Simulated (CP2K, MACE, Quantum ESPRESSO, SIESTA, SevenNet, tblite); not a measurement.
# Counterpoise by hand: twisted Zr2CO2 MXene bilayer, 38.21° (70 atoms), CP2K double zeta, PBE+D3(BJ)

The cell holds 70 atoms (14 C, 28 Zr and 28 O). Recipe: Zr2CO2 MXene (a = 3.31 Å) under Zr2CO2 MXene (a = 3.31 Å), bilayer, commensurate cell of 7 unit cells a layer, twist 38.21 deg; facing planes 2.95 Å apart; 16 Å of vacuum; layers as built, displaced by a Gaussian of 0.01 Å.

Calculated with CP2K 2026.2: PBE+D3(BJ); DZVP-MOLOPT-SR, GTH-PBE potentials, 600 Ry; k-points Γ. All runs use one cell and frozen positions; the face is 66.42 Å².

```
                                              run  free energy (eV)
                                       whole cell        -50406.030
                                 lower part alone        -25202.117
                                 upper part alone        -25202.130
lower part, with the upper part's basis functions        -25202.179
upper part, with the lower part's basis functions        -25202.192
```

Task: Find the interaction energy per area with and without counterpoise, and the basis set superposition error of each part.

Worked:

Uncorrected: -50406.030 − (-25202.117) − (-25202.130) = -1.783 eV, or -26.8 meV/Å².

The added functions change the lower part by -25202.179 − (-25202.117) = -0.062 eV and the upper part by -25202.192 − (-25202.130) = -0.062 eV, both downwards, as a larger basis should.

Counterpoise: -50406.030 − (-25202.179) − (-25202.192) = -1.659 eV, or -25.0 meV/Å².

A plane-wave run of the same three cells (Quantum ESPRESSO, PBE+D3(BJ); plane waves, SSSP efficiency, 60/480 Ry; k-points Γ), whose basis doesn't follow the atoms, gives -1.665 eV, or -25.1 meV/Å². The uncorrected value lies 1.8 meV/Å² from it and the corrected one 0.1, on the other side.

Limits: the two programs also differ in potentials, and the geometry isn't a DFT minimum.

Measured cost of this study's runs, whether or not they are used above (Zr2CO2), on shared hosts:

| program | run | level | atoms | k-mesh | basis | hardware | runs | wall time |
| --- | --- | --- | --- | --- | --- | --- | --- | --- |
| Quantum ESPRESSO's pw.x | SCF | PBE+D3(BJ) | 70 | 1×1×1 | – | 4 MPI ranks of Arm Neoverse V1 | 1 | 9.2 min |
| Quantum ESPRESSO's pw.x | SCF | PBE+D3(BJ) | 35 | 1×1×1 | – | 4 MPI ranks of Arm Neoverse V1 | 2 | 4.8 min each |

[Logs are printed without paths, hosts, clocks, repeated set-up lines and the standing remarks that a program may print on its own settings, such as how far it seeks lower states.]

[Hosts, paths, dates, database ids (printed as entryN), source tags and the programs' standing remarks are cut or masked in the printed files.]

[This study's Quantum ESPRESSO runs used version 7.5.]
